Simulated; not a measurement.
Entries from a set of simulations; values are calculated unless marked as measured.

**NaTaS3 (model cell, started as cubic perovskite with Ta in the octahedra): from the cell to its phonons**

It takes space group Pm-3m (No. 221, cubic). Conventional cell: a = 4.834 Å, b = 4.834 Å, c = 4.834 Å, α = 90.00°, β = 90.00°, γ = 90.00°. Nearest to Na lie 12 S at 3.42 Å. Ta has 6 S at 2.42 Å nearest. Nearest to S lie 2 Ta at 2.42 Å and 4 Na at 3.42 Å. Farther neighbours and most contacts between anions are not listed.

```xyz
5
Lattice="4.8342 0.0000 0.0000 0.0000 4.8342 0.0000 0.0000 0.0000 4.8342" Properties=species:S:1:pos:R:3 pbc="T T T"
Na    0.0000    0.0000    0.0000
Ta    2.4171    2.4171    2.4171
S     2.4171    2.4171    0.0000
S     2.4171    0.0000    2.4171
S     0.0000    2.4171    2.4171
```

| Quantity | Value |
| --- | --- |
| method | DFT PBE, scalar-relativistic, plane waves, PAW; PAW set soft_1 |
| program | unnamed code |
| settings of one run | cutoff 420 eV, 8×8×8 k-mesh, 2×2×2 q-mesh, Methfessel-Paxton occupations, smearing width 0.2 eV, PAW set soft 1 |
| cost | 4 runs, 4.6 min in all on 4 threads of Arm Neoverse V1, shared host (the runs of this entry) |
| notes | The structure was built from a prototype and need not be the compound’s stable phase. The program’s warnings: eigensolver not converged and vibrations at or below zero. With no gap, or one that is small against the smearing, the frequencies hang on the k mesh and the smearing, most of all near Kohn anomalies. Spin-orbit coupling is left out, which can matter for the heavy elements here. A phonon run warned that its eigensolver left some bands unconverged in a pass. The starting cell was built on a prototype and not taken from a measurement, so the phase need not exist. These are harmonic frequencies at zero temperature: anharmonic shifts, linewidths and thermal expansion are left out. |
| space group after relaxation (within 0.01 Å) | Pm-3m |
| volume per atom | 22.6 Å³ |
| electronic character | no gap on this mesh |
| highest optical mode at the zone centre (no LO-TO term) | 331 cm⁻¹ |
| lowest optical zone-centre mode | -41.3 cm⁻¹ |
| lowest mode on the q mesh (acoustic modes at Γ apart) | -143 cm⁻¹ |
| highest frequency on the path or at a solved wavevector | 493 cm⁻¹ |
| imaginary modes on the 2×2×2 q mesh | yes |

Modes are clearly imaginary (beyond 10i cm⁻¹) at 4 of the 4 irreducible wavevectors, most at q = (-0.5, -0.5, -0.5) (143.0i cm⁻¹), so this structure is not a minimum of the energy. The optical modes at Γ span -41 to 331 cm⁻¹ (negative means imaginary).

[Logs are printed without paths, hosts, clocks, repeated set-up lines and the standing remarks that a program may print on its own settings, such as how far it seeks lower states.]

[Hosts, paths, dates, database ids (printed as entryN), source tags and the programs' standing remarks are cut or masked in the printed files.]
